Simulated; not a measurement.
# Calculated records

Be3Bi: relaxing a made-up structure. It takes space group Pm-3m (No. 221, cubic). The conventional cell has a = 3.909 Å, b = 3.909 Å, c = 3.909 Å, α = 90.00°, β = 90.00°, γ = 90.00°. Nearest to Bi lie 12 Be at 2.76 Å. Be has 8 Be at 2.76 Å and 4 Bi at 2.76 Å nearest. Farther neighbours are not listed. The calculation used DFT, PBE, plane-wave PAW, files of the set soft_1, scalar-relativistic, no spin, cell and ions relaxed at zero pressure; PAW set soft_1, with cutoff 420 eV, 7×7×7 k-mesh, Fermi-Dirac occupations, smearing width 0.05 eV, PAW set soft 1. The space group, relaxed is Pm-3m. The conventional cell is a = 3.909, b = 3.909, c = 3.909 Å; α = 90.0°, β = 90.0°, γ = 90.0° and the volume per atom is 14.93 Å³ (guess 14.46). It took 1 run, 1.4 s in all on 4 threads of Arm Neoverse V2, shared host (the runs of this entry). Be3Bi relaxes to Pm-3m with a = 3.909, b = 3.909 and c = 3.909 Å. The guessed volume was 3 % too small. Spin-orbit coupling is left out, which can matter for elements this heavy.

```
Bi Be
1.0
     3.90904    0.00000    0.00000
     0.00000    3.90904    0.00000
     0.00000    0.00000    3.90904
Bi Be
1 3
Direct
  0.00000 0.00000 0.00000
  0.50000 0.50000 0.00000
  0.50000 0.00000 0.50000
  0.00000 0.50000 0.50000
```

CaBi2Rh2: relaxing a made-up structure. It takes space group I4/mmm (No. 139, tetragonal). Conventional cell: a = 4.523 Å, b = 4.523 Å, c = 12.075 Å, α = 90.00°, β = 90.00°, γ = 90.00°. Nearest to Bi lie 4 Rh at 2.69 Å and 1 Bi at 3.14 Å and 4 Ca at 3.56 Å. Nearest to Rh lie 4 Bi at 2.69 Å and 4 Rh at 3.20 Å and 4 Ca at 3.77 Å. Nearest to Ca lie 8 Bi at 3.56 Å and 8 Rh at 3.77 Å. Farther neighbours are not listed. The calculation used DFT, PBE, plane-wave PAW, files of the set soft_1, scalar-relativistic, no spin, cell and ions relaxed at zero pressure; PAW set soft_1, with cutoff 420 eV, 8×8×8 k-mesh, Fermi-Dirac occupations, smearing width 0.05 eV, PAW set soft 1. The space group, relaxed is I4/mmm and the conventional cell is a = 4.523, b = 4.523, c = 12.075 Å; α = 90.0°, β = 90.0°, γ = 90.0°. The volume per atom is 24.71 Å³ (guess 23.17). It took 1 run, 44 s in all on 4 threads of Arm Neoverse V2, shared host (the runs of this entry). CaBi2Rh2 relaxes to I4/mmm with a = 4.523, b = 4.523 and c = 12.075 Å. The guessed volume was 6 % too small. Spin-orbit coupling is left out, which can matter for elements this heavy. The runs have no spin, and magnetism wasn't tested.

```
Bi Rh Ca
1.0
    -2.26169    2.26169    6.03762
     2.26169   -2.26169    6.03762
     2.26169    2.26169   -6.03762
Bi Rh Ca
2 2 1
Direct
  0.37017 0.37017 0.00000
  0.62983 0.62983 0.00000
  0.75000 0.25000 0.50000
  0.25000 0.75000 0.50000
  0.00000 0.00000 0.00000
```

[Logs are printed without paths, hosts, clocks, repeated set-up lines and the standing remarks that a program may print on its own settings, such as how far it seeks lower states.]

[Hosts, paths, dates, database ids (printed as entryN), source tags and the programs' standing remarks are cut or masked in the printed files.]
